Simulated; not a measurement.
**Magnetoresistance across the layers: Cu(111) / 4 Ni(111) / 4 Cu(111) / 4 Ni(111) / Cu(111)**

Wanted: ballistic GMR of Cu(111) / 4 Ni(111) / 4 Cu(111) / 4 Ni(111) / Cu(111) and its neighbours in thickness.

Method: plane-wave DFT, PBE, PAW files, collinear spin; ballistic transport by layer matching (Landauer), zero bias; PAW set soft_1.

## (1) The starting structure

The cell holds 21 atoms: 13 Cu and 8 Ni. Its edges and angles: a = 2.556 Å, b = 2.556 Å, c = 42.600 Å, α = 90.0°, β = 90.0°, γ = 120.0°. It derives from Cu and Ni. Regions: lead, 9 atoms (9 Cu); films, 12 atoms (8 Ni and 4 Cu). The structure is stacked along c, and the current runs across the ab planes.

## (2) Parallel, 4-layer spacer

Two magnetic films with parallel starting moments sit in the lead. A narrow smearing and a dense mesh are used since the coupling energy is a small difference of large numbers. Energies from -0.27 to 0.27 eV in steps of 0.036 eV cover the slope of the Fermi function at 300 K, so the program can form a conductance.

File input.yaml:

```yaml
crystal:
  lattice:
    - [2.5561627297, 0.0, 0.0]
    - [-1.2780813649, 2.2137018601, 0.0]
    - [0.0, 0.0, 42.6001297654]
  atoms:
    - { symbol: Cu, position: [0.0, 0.0, 0.0244963823] }
    - { symbol: Cu, position: [0.3333333333, 0.6666666667, 0.0734891469] }
    - { symbol: Cu, position: [0.6666666667, 0.3333333333, 0.1224819115] }
    - { symbol: Cu, position: [0.0, 0.0, 0.1714746761] }
    - { symbol: Ni, position: [0.3333333333, 0.6666666667, 0.2186644371], spin: 1.0 }
    - { symbol: Ni, position: [0.6666666667, 0.3333333333, 0.2640511947], spin: 1.0 }
    - { symbol: Ni, position: [0.0, 0.0, 0.3094379522], spin: 1.0 }
    - { symbol: Ni, position: [0.3333333333, 0.6666666667, 0.3548247098], spin: 1.0 }
    - { symbol: Cu, position: [0.6666666667, 0.3333333333, 0.4020144708] }
    - { symbol: Cu, position: [0.0, 0.0, 0.4510072354] }
    - { symbol: Cu, position: [0.3333333333, 0.6666666667, 0.5] }
    - { symbol: Cu, position: [0.6666666667, 0.3333333333, 0.5489927646] }
    - { symbol: Ni, position: [0.0, 0.0, 0.5961825257], spin: 1.0 }
    - { symbol: Ni, position: [0.3333333333, 0.6666666667, 0.6415692832], spin: 1.0 }
    - { symbol: Ni, position: [0.6666666667, 0.3333333333, 0.6869560407], spin: 1.0 }
    - { symbol: Ni, position: [0.0, 0.0, 0.7323427983], spin: 1.0 }
    - { symbol: Cu, position: [0.3333333333, 0.6666666667, 0.7795325593] }
    - { symbol: Cu, position: [0.6666666667, 0.3333333333, 0.8285253239] }
    - { symbol: Cu, position: [0.0, 0.0, 0.8775180885] }
    - { symbol: Cu, position: [0.3333333333, 0.6666666667, 0.9265108531] }
    - { symbol: Cu, position: [0.6666666667, 0.3333333333, 0.9755036177] }
magnetization:
  spin_polarized: true
kpoints:
  mp_grid: { grid: [19, 19, 1] }
hamiltonian:
  xc: pbe
  pseudopotentials: { kind: paw, paw: { folder: soft_1 } }
scf:
  occupations: { method: fermi_dirac, width: 0.05 }
output:
  transmission:
    leads: [[0, 1]]
    kmesh: [28, 28]
    e_range: [-0.27, 0.27]
    de: 0.036
  write_potential: true
  write_density: true
  volumetric_format: npy
```

The run is started by

```bash
> dft run input.yaml --threads 8 --pin off --max-ram 15360MiB --backend cpu --events-out ev --progress --plain --runs-dir out
```

Numbers of over 12 decimals in the logs are rounded to 6 here.

Output:

```text
Engine: dft, x86_64-unknown-linux-gnu
Pseudopotentials: kind: paw
Pseudopotential: Cu, paw, valence charge 19, recommended cutoff 420 eV (normal), soft_1/Cu.paw
Pseudopotential: Ni, paw, valence charge 18, recommended cutoff 420 eV (normal), soft_1/Ni.paw
Functional definition: PBE
  parameter kappa = 0.804
  parameter beta = 0.066725
  exchange = pbe_x(kappa = kappa, mu = beta*pi^2/3)
  correlation = pbe_c(beta = beta)
Crystal: 21 atoms, lattice volume = 241.056 Å³
Basis set: ecut = 420 eV, 4781 PW (Γ)
Bands: 240, of which v1, the nominal top of the filled ones, is band 196 counted from 1 (195 counted from 0)
Symmetry: 12 space group operations
Space group: P-3m1 (ITA 164), of the structure as read, at distance tolerance 6.2e-5 Å
Magnetic group: BNS 164.85 (UNI 1315), of the structure as read, at distance tolerance 6.2e-5 Å
k-points: 40 of 361
Non-local potential: Cu, projectors of the file, l = 0: 3, l = 1: 2, l = 2: 3, l = 3: 1
Non-local potential: Ni, projectors of the file, l = 0: 3, l = 1: 2, l = 2: 3, l = 3: 1
PAW form: soft (Blöchl's): semilocal exchange-correlation on the pseudo side does not see the compensation charge
PAW one-centre angular grid: Cu, 590 points (default); XC on 64 Gauss nodes
PAW one-centre angular grid: Ni, 590 points (default); XC on 64 Gauss nodes
Initial density: superposition of atomic densities (chi_scale 0.1, normalization cell)
Starting moments: Σ|m| = 8 μB on 8 of 21 sites
Initial wavefunctions: pseudopotential atomic-orbital guess
Functional: x = pbe(κ = 0.804, μ = 0.219515), c = pbe(β = 0.066725)
SCF iter   1: F=—  HF=-132849.439764 eV  |F-HF|=—  |Δ(HF+E_count)|=         —  Δρ=2.04e-1 (↑1.76e-1 ↓2.04e-1)  dr2=1.32e3  dr2_m=1.27e1  M=0.838 μB ∫|m|=1.065 μB  β_m=0.30  ethr=3.10e-3  ⟨swp⟩=5.0  Hψ=61565  notcnv=0  defer=394
Mixer restart at iter 1: flushing history
preconditioner: auto → Kerker (q_TF=auto, 2.957 Å⁻¹)  [metal: Δε(μ)=0.005 eV  Ē_g=9.160 eV  σ=0.050 eV  W_gap=0.03  n_scr=106 (ndim 8)  ℏωp=35.7 eV  f_vac=0.000  D(μ)=32.77/eV (n_scr^D=450)]
spin=Collinear: Kerker preconditioning applied to the charge; magnetization (m = ρ↑ − ρ↓) channel mixes plain (no charge-response kernel on spin).
SCF iter   2: F=—  HF=-132849.869310 eV  |F-HF|=—  |Δ(HF+E_count)|=   4.30e-1  Δρ=4.11e-2 (↑4.11e-2 ↓2.96e-2)  dr2=8.19e1  dr2_m=5.87e-1  M=3.783 μB ∫|m|=4.194 μB  β_m=0.30  ethr=3.10e-3  ⟨swp⟩=3.8  Hψ=42522  notcnv=0  defer=2380
SCF iter   3: F=—  HF=-132845.091584 eV  |F-HF|=—  |Δ(HF+E_count)|=    4.78e0  Δρ=6.93e-2 (↑4.13e-2 ↓6.93e-2)  dr2=3.41e2  dr2_m=2.77e0  M=1.800 μB ∫|m|=2.118 μB  β_m=0.21  ethr=3.10e-3  ⟨swp⟩=2.0  Hψ=30023  notcnv=0  defer=2459  recentre
SCF iter   4: F=—  HF=-132846.015817 eV  |F-HF|=—  |Δ(HF+E_count)|=   9.24e-1  Δρ=2.54e-2 (↑1.65e-2 ↓2.54e-2)  dr2=1.54e2  dr2_m=4.67e-1  M=2.411 μB ∫|m|=2.797 μB  β_m=0.28  ethr=3.10e-3  ⟨swp⟩=2.0  Hψ=22468  notcnv=0  defer=2480
SCF iter   5: F=—  HF=-132845.459085 eV  |F-HF|=—  |Δ(HF+E_count)|=   5.57e-1  Δρ=1.48e-2 (↑1.09e-2 ↓1.48e-2)  dr2=9.68e1  dr2_m=5.71e-2  M=2.385 μB ∫|m|=2.794 μB  β_m=0.27  ethr=3.10e-3  ⟨swp⟩=2.0  Hψ=22777  notcnv=0  defer=2490
SCF iter   6: F=—  HF=-132845.154035 eV  |F-HF|=—  |Δ(HF+E_count)|=   3.05e-1  Δρ=1.39e-2 (↑9.39e-3 ↓1.39e-2)  dr2=1.11e1  dr2_m=1.29e-1  M=3.707 μB ∫|m|=4.245 μB  β_m=0.27  ethr=3.10e-3  ⟨swp⟩=2.0  Hψ=20116  notcnv=0  defer=2490
SCF iter   7: F=—  HF=-132845.009721 eV  |F-HF|=—  |Δ(HF+E_count)|=   1.44e-1  Δρ=1.09e-2 (↑6.60e-3 ↓1.09e-2)  dr2=3.62e0  dr2_m=1.11e-1  M=4.025 μB ∫|m|=4.624 μB  β_m=0.43  ethr=2.85e-3  ⟨swp⟩=2.0  Hψ=22662  notcnv=0  defer=2473
SCF iter   8: F=—  HF=-132844.939185 eV  |F-HF|=—  |Δ(HF+E_count)|=   7.05e-2  Δρ=5.28e-3 (↑3.28e-3 ↓5.28e-3)  dr2=8.58e-2  dr2_m=8.98e-3  M=4.375 μB ∫|m|=5.152 μB  β_m=0.42  ethr=9.25e-4  ⟨swp⟩=2.0  Hψ=19969  notcnv=0  defer=2478
SCF iter   9: F=—  HF=-132844.934518 eV  |F-HF|=—  |Δ(HF+E_count)|=   4.67e-3  Δρ=2.97e-3 (↑2.97e-3 ↓2.31e-3)  dr2=9.93e-2  dr2_m=2.08e-3  M=4.287 μB ∫|m|=5.057 μB  β_m=0.40  ethr=2.19e-5  ⟨swp⟩=2.0  Hψ=33280  notcnv=0  defer=2474
[...]
SCF iter  19: F=—  HF=-132844.933682 eV  |F-HF|=—  |Δ(HF+E_count)|=   6.66e-9  Δρ=2.73e-5 (↑1.49e-5 ↓2.73e-5)  dr2=1.06e-5  dr2_m=2.05e-7  M=4.381 μB ∫|m|=5.179 μB  β_m=0.39  ethr=5.29e-9  ⟨swp⟩=1.0  Hψ=19200  notcnv=0  defer=2465
SCF iter  20: F=—  HF=-132844.933682 eV  |F-HF|=—  |Δ(HF+E_count)|=   8.87e-8  Δρ=8.20e-6 (↑6.39e-6 ↓8.20e-6)  dr2=2.06e-6  dr2_m=8.72e-9  M=4.381 μB ∫|m|=5.179 μB  β_m=0.51  ethr=2.72e-9  ⟨swp⟩=1.1  Hψ=19219  notcnv=0  defer=2465
SCF iter  21: F=—  HF=-132844.933682 eV  |F-HF|=—  |Δ(HF+E_count)|=   2.41e-8  Δρ=1.24e-5 (↑6.90e-6 ↓1.24e-5)  dr2=2.12e-6  dr2_m=5.19e-8  M=4.381 μB ∫|m|=5.179 μB  β_m=0.45  ethr=5.28e-10  ⟨swp⟩=1.9  Hψ=20615  notcnv=0  defer=2465
SCF iter  22: F=—  HF=-132844.933682 eV  |F-HF|=—  |Δ(HF+E_count)|=   7.19e-8  Δρ=6.18e-6 (↑4.15e-6 ↓6.18e-6)  dr2=5.28e-7  dr2_m=1.52e-8  M=4.381 μB ∫|m|=5.179 μB  β_m=0.37  ethr=5.28e-10  ⟨swp⟩=1.1  Hψ=19207  notcnv=0  defer=2465
SCF iter  23: F=—  HF=-132844.933682 eV  |F-HF|=—  |Δ(HF+E_count)|=   3.43e-8  Δρ=3.67e-6 (↑1.53e-6 ↓3.67e-6)  dr2=1.72e-7  dr2_m=8.28e-9  M=4.381 μB ∫|m|=5.179 μB  β_m=0.62  ethr=1.35e-10  ⟨swp⟩=1.3  Hψ=19293  notcnv=0  defer=2465
SCF iter  24: F=—  HF=-132844.933682 eV  |F-HF|=—  |Δ(HF+E_count)|=   9.43e-9  Δρ=3.86e-6 (↑3.24e-6 ↓3.86e-6)  dr2=2.18e-7  dr2_m=2.20e-9  M=4.381 μB ∫|m|=5.179 μB  β_m=0.48  ethr=4.39e-11  ⟨swp⟩=2.0  Hψ=25976  notcnv=0  defer=2465
SCF iter  25: F=—  HF=-132844.933682 eV  |F-HF|=—  |Δ(HF+E_count)|=   8.61e-9  Δρ=2.36e-6 (↑1.93e-6 ↓2.36e-6)  dr2=1.77e-7  dr2_m=5.03e-10  M=4.381 μB ∫|m|=5.179 μB  β_m=0.39  ethr=4.39e-11  ⟨swp⟩=2.0  Hψ=25204  notcnv=0  defer=2465
SCF iter  26: F=—  HF=-132844.933682 eV  |F-HF|=—  |Δ(HF+E_count)|=  2.04e-10  Δρ=4.76e-6 (↑1.48e-6 ↓4.76e-6)  dr2=1.98e-7  dr2_m=6.36e-9  M=4.381 μB ∫|m|=5.179 μB  β_m=0.46  ethr=4.39e-11  ⟨swp⟩=1.0  Hψ=19200  notcnv=0  defer=2465
SCF iter  27: F=—  HF=-132844.933682 eV  |F-HF|=—  |Δ(HF+E_count)|=   1.80e-9  Δρ=2.07e-6 (↑7.43e-7 ↓2.07e-6)  dr2=1.07e-7  dr2_m=1.12e-9  M=4.381 μB ∫|m|=5.179 μB  β_m=0.47  ethr=4.39e-11  ⟨swp⟩=1.0  Hψ=19200  notcnv=0  defer=2465
SCF iter  28: F=-132844.933682 eV  HF=-132844.933682 eV  |F-HF|=2.50e-8  |Δ(HF+E_count)|=   1.02e-9  Δρ=8.92e-7 (↑4.07e-7 ↓8.92e-7)  dr2=2.53e-8  dr2_m=1.97e-10  M=4.381 μB ∫|m|=5.179 μB  ethr=2.56e-11  ⟨swp⟩=9.3  Hψ=66571  notcnv=0
SCF 1 converged in 28 iterations: F = -132844.933682 eV  dr2 = 2.53e-8
  greatest PAW one-centre occupation: 1.001 electrons in one spin orbital (limit 2), on the Ni atom at site 14 (counted from 0), in its partial waves of l = 1
transmission: 944 of 9440 steps passed
transmission: 1888 of 9440 steps passed
[...]
transmission: 9440 of 9440 steps passed
SCF converged after 28 iterations
Magnetization: 4.3811 μB (197.6906 up, 193.3094 down)
Absolute magnetization: 5.1991 μB (∫|ρ↑−ρ↓|, with the PAW one-centre terms)
Spin contamination: 0.1750 ħ² per cell (⟨S²⟩ above its minimum at these occupations)
Per-site moments (μB) at R_I (Å): [(0.000823271, 1.054417), (-0.00163835, 1.054417), (-0.0028793, 1.054417), (-0.00228821, 1.028710), (0.501061, 1.003346), (0.686563, 1.003346), (0.685731, 1.003346), (0.490345, 1.003346), (-0.00491253, 1.028710), (-0.00672787, 1.054417), (-0.00672787, 1.054417), (-0.00491253, 1.028710), (0.490345, 1.003346), (0.685731, 1.003346), (0.686563, 1.003346), (0.501061, 1.003346), (-0.00228821, 1.028710), (-0.0028793, 1.054417), (-0.00163835, 1.054417), (0.000823271, 1.054417), (-0.000375535, 1.054417)]
Free energy (F): -132844.933682 eV
Harris-Foulkes:  -132844.933682 eV  (|F-HF|=2.50e-8)
Internal energy: -132844.790259 eV  (E = F + TS)
E sigma→0 (E₀):  -132844.861971 eV
Entropy (-TS):   -0.143423 eV (-6.830 meV/atom)
Fermi energy:    16.865378 eV
--- Per-component energies (eV) ---
  E_band       = -7098.162287
  E_kinetic    = 6117.676127
  E_local      = -80702.441243  (includes V_loc(G=0)·N_el)
  E_nonlocal   = 10625.241400
  E_hartree    = 36802.643657
  E_xc         = -1799.807171
  E_vxc        = -2323.089876  (∫ρ·V_xc dr)
  E_paw        = -36843.850872  (= ΣΔE_a)
  E_vpaw       = -14420.861200  (= ΣTr[D̂ρ^β])
  E_aug_tail   = 0.019504  (compensation charges beyond the density's cutoff)
  E_ewald      = -67044.271659
  E_smearing   = -0.143423  (= −TS)
  E_closure    = -0.000000  (closes the sum)
  Σ components = -132844.933682   (vs F -132844.933682, Δ=0.00e0)
--- Band table (eV; the first three rows and the last of 80) ---
  k-point 0 ↑: bands = [... 192 lower, 15.6333, 15.6333, 15.6334, 15.6334, 15.6699, 15.6699, 15.6703, 15.6703, ... 40 higher]
  k-point 1 ↑: bands = [... 192 lower, 15.5897, 15.6086, 15.6424, 15.6716, 15.7147, 15.7149, 15.7584, 15.7971, ... 40 higher]
  k-point 2 ↑: bands = [... 192 lower, 15.5540, 15.5753, 15.6065, 15.7640, 15.7643, 15.7723, 15.8285, 16.0411, ... 40 higher]
  k-point 39 ↓: bands = [... 192 lower, 19.6422, 19.9762, 19.9874, 20.3044, 20.4854, 20.4977, 20.6107, 20.6319, ... 40 higher]
--- Transmission ---
  basis      : 55 plane waves across, 59 finite elements along
  points     : 80, standing for a mesh of 28 x 28
  filling    : by the input's occupations and mesh, since the crystals that have channels conduct as metals do. If one of these is a semiconductor, that mesh has misplaced its level
  energies   : 16 from -0.270000 to 0.270000 eV about the Fermi level, 0.036000 eV apart; the leads are filled to 0.000000 eV, and channels, transmission and decay are at 0.018000 eV
  crystal 0  : Cu1, at the sites [0, 1], period 2.0871 Å, over 18.78 Å; its Hamiltonian steps by up to 9.7 meV
    offset         : up to 0.0000 Å between an atom of the period and one for which it stands
    filled         : 23.7 meV over the level at which it is neutral
    channels       : 7.844388e-1 up, 7.844388e-1 down
    conductance    : 1.0792e15 S/m² at 300 K; may be off by some 0.0 % by where its bands' edges are placed, 3.5 % from the k-mesh, 0.3 % from the distance to neutral
    slowest decay  : 0.0479 /Å at (0.0714, 0.0357)
  junction   : crystal 0 to crystal 0, -0.70 to 39.82 Å
    transmission   : 5.858543e-1 up, 5.299694e-1 down
    conductance    : 7.7677e14 S/m² at 300 K (8.0522e14 on every other point, 7.7854e14 on every other energy)
    error estimate : 0.2 % from the energy spacing and 0.3 % from band edges of the leads and from resonances (wavevectors taken as independent; lower de), 3.2 % from the k-mesh, 6.5 % from the steps of its leads' Hamiltonians or their offsets (lay more layers), 0.2 % from the distance to neutral
    resistance     : 3.5832e-4 Ω µm² beyond half of each lead's own
```

Elapsed: 4.1 min, on 8 threads of Intel Xeon at 2.70GHz, shared host; peak memory 4.6 GiB; 27 min of CPU time.

In the SCF lines HF is the Harris–Foulkes energy and dr2 the Hartree energy of the density residual, in eV; the loop may stop once dr2 is under the threshold and the program's other checks hold. Hψ counts applications of the Hamiltonian.

Numbers from this step:

- free energy: -132844.9337 eV
- energy at zero smearing: -132844.8620 eV
- Fermi energy: 16.87 eV
- magnetization: 4.381 μB
- absolute magnetization: 5.199 μB
- cell area: 5.659 Å²
- step of the lead's potential: 9.7 meV
- ballistic conductance of the lead: 1.08e15 S/m²
- estimated errors of the lead's conductance: 0, 3.5, 0.3 % (band edges, k-mesh, distance from neutral)
- lead conductance per cell: 0.7882 G₀
- conductance of the junction: 7.77e14 S/m²
- junction conductance per cell: 0.5673 G₀
- estimated errors of the junction's conductance: 0.2, 0.3, 3.2, 6.5, 0.2 % (energy step, band edges, k-mesh, leads' steps, distance from neutral)
- area resistance that the stack adds (contact term taken off, spin by spin): 0.3583 fΩ m²

Per spin. Transmission, zone mean against energy, zero at the Fermi level:

```
energy (eV)   T up  T down
     -0.270  0.511   0.460
     -0.234  0.520   0.495
     -0.198  0.544   0.498
     -0.162  0.558   0.507
     -0.126  0.580   0.454
     -0.090  0.576   0.514
     -0.054  0.578   0.611
     -0.018  0.577   0.545
      0.018  0.586   0.530
      0.054  0.588   0.545
      0.090  0.590   0.501
      0.126  0.594   0.506
      0.162  0.599   0.472
      0.198  0.608   0.496
      0.234  0.620   0.490
      0.270  0.642   0.468
```

Per spin. The open channels, zone mean, lead up = lead down by energy, zero at the Fermi level:

```
energy (eV)  open channels, zone mean, lead up = lead down
     -0.270                                          0.784
     -0.234                                          0.784
     -0.198                                          0.784
     -0.162                                          0.784
     -0.126                                          0.800
     -0.090                                          0.800
     -0.054                                          0.800
     -0.018                                          0.784
      0.018                                          0.784
      0.054                                          0.784
      0.090                                          0.800
      0.126                                          0.800
      0.162                                          0.792
      0.198                                          0.807
      0.234                                          0.838
      0.270                                          0.838
```

Transmission over k1 and k2. At -0.0180 eV from the Fermi level (the log's summary may quote the solved energy on the other side of it), spin up.

Ten even steps from '_' (0.00) to '@' (1.00), each cell a mean:
```
%%@@%%@@--......::....--@@@@@@@@==____________________--
..%%@@@@@@@@%%@@@@@@%%@@@@@@@@@@==______________________
__==@@@@@@@@@@@@@@@@@@@@@@@@@@@@@@..____________________
____%%@@@@@@@@@@@@@@@@@@@@@@@@@@@@##____________________
____%%@@@@@@@@@@@@@@@@@@@@@@@@@@@@@@%%::________________
____@@@@@@@@@@@@@@@@@@@@@@@@@@@@@@@@@@@@==______________
____%%@@@@@@@@@@@@%%##****##%%@@@@@@@@@@@@**____________
____%%@@@@@@@@@@@@**==++====++**@@@@@@@@@@@@##..________
__==%%@@@@@@@@@@@@++++**____**--++%%@@@@@@@@@@@@==--__..
**%%@@@@@@@@@@@@@@++++__________::++##@@@@@@@@@@@@@@++##
##@@@@@@@@@@@@@@@@##==##__________%%==%%@@@@@@@@@@@@@@@@
%%%%##@@@@@@@@@@@@@@**++..__________++++@@@@@@@@@@@@@@%%
..::..++**@@@@@@@@@@@@##++::==____==++++@@@@@@@@@@@@@@++
__________--%%@@@@@@@@@@%%++**----**==++@@@@@@@@@@@@%%__
____________..%%@@@@@@@@@@@@##**++++**%%@@@@@@@@@@@@%%__
________________**@@@@@@@@@@@@@@@@@@@@@@@@@@@@@@@@@@@@__
__________________==%%@@@@@@@@@@@@@@@@@@@@@@@@@@@@@@%%__
____________________::%%@@@@@@@@@@@@@@@@@@@@@@@@@@@@%%__
______________________::@@@@@@@@@@@@@@@@@@@@@@@@@@@@@@::
________________________**@@@@@@@@@@@@@@@@@@@@@@@@@@@@%%
**::____________________--@@@@@@@@==----==------++@@@@@@
##%%..__________________::@@##@@--________________..--@@
```
Columns: k1 (b1) from -0.5 to 0.464; rows upwards: k2 (b2) from -0.5 to 0.464.

Open channels over k1 and k2. At -0.0180 eV from the Fermi level (the log's summary may quote the solved energy on the other side of it), spin up.

Values, 12 rows by 16 columns, each cell a mean:
```
1.00 1.00 1.00 1.00 1.00 1.00 1.00 1.00 1.00 1.00 0.29 0.00 0.00 0.00 0.06 0.67
1.00 1.00 1.00 1.00 1.00 1.00 1.00 1.00 1.00 1.00 0.73 0.12 0.00 0.00 0.00 0.00
1.00 1.00 1.00 1.00 1.00 1.00 1.00 1.00 1.00 1.00 1.00 0.92 0.24 0.00 0.00 0.00
1.00 1.00 1.00 1.00 1.00 1.00 1.00 1.00 1.00 1.00 1.00 1.00 1.00 0.51 0.04 0.00
1.00 1.00 1.00 1.00 1.00 1.00 0.73 0.29 0.71 0.96 1.00 1.00 1.00 1.00 0.80 0.71
1.00 1.00 1.00 1.00 1.00 1.00 0.53 0.00 0.00 0.37 1.00 1.00 1.00 1.00 1.00 1.00
1.00 1.00 1.00 1.00 1.00 1.00 0.94 0.33 0.08 0.04 0.76 1.00 1.00 1.00 1.00 1.00
0.69 0.29 0.63 1.00 1.00 1.00 1.00 1.00 0.88 0.80 1.00 1.00 1.00 1.00 1.00 1.00
0.57 0.00 0.02 0.39 1.00 1.00 1.00 1.00 1.00 1.00 1.00 1.00 1.00 1.00 1.00 1.00
0.57 0.00 0.00 0.00 0.18 0.84 1.00 1.00 1.00 1.00 1.00 1.00 1.00 1.00 1.00 1.00
0.69 0.04 0.00 0.00 0.00 0.08 0.80 1.00 1.00 1.00 1.00 1.00 1.00 1.00 1.00 1.00
1.00 0.76 0.43 0.43 0.43 0.43 0.84 1.00 1.00 1.00 1.00 1.00 1.00 1.00 1.00 1.00
```
Columns: k1 (b1) from -0.5 to 0.464; rows upwards: k2 (b2) from -0.5 to 0.464.

The lead's potential steps by 9.7 meV from period to period, small in itself. The program estimates the junction's conductance to 3.2 % from the k-mesh, 0.2 % from the leads' distance from neutral and 6.5 % from their steps.

By hand: 1/G − 1/G_lead = 1/0.7768 − 1/1.079 = 0.361 fΩ m² with G in 10¹⁵ S/m².

[end of part 1 of 3]

[Logs are printed without paths, hosts, clocks, repeated set-up lines and the standing remarks that a program may print on its own settings, such as how far it seeks lower states.]

[Hosts, paths, dates, database ids (printed as entryN), source tags and the programs' standing remarks are cut or masked in the printed files.]
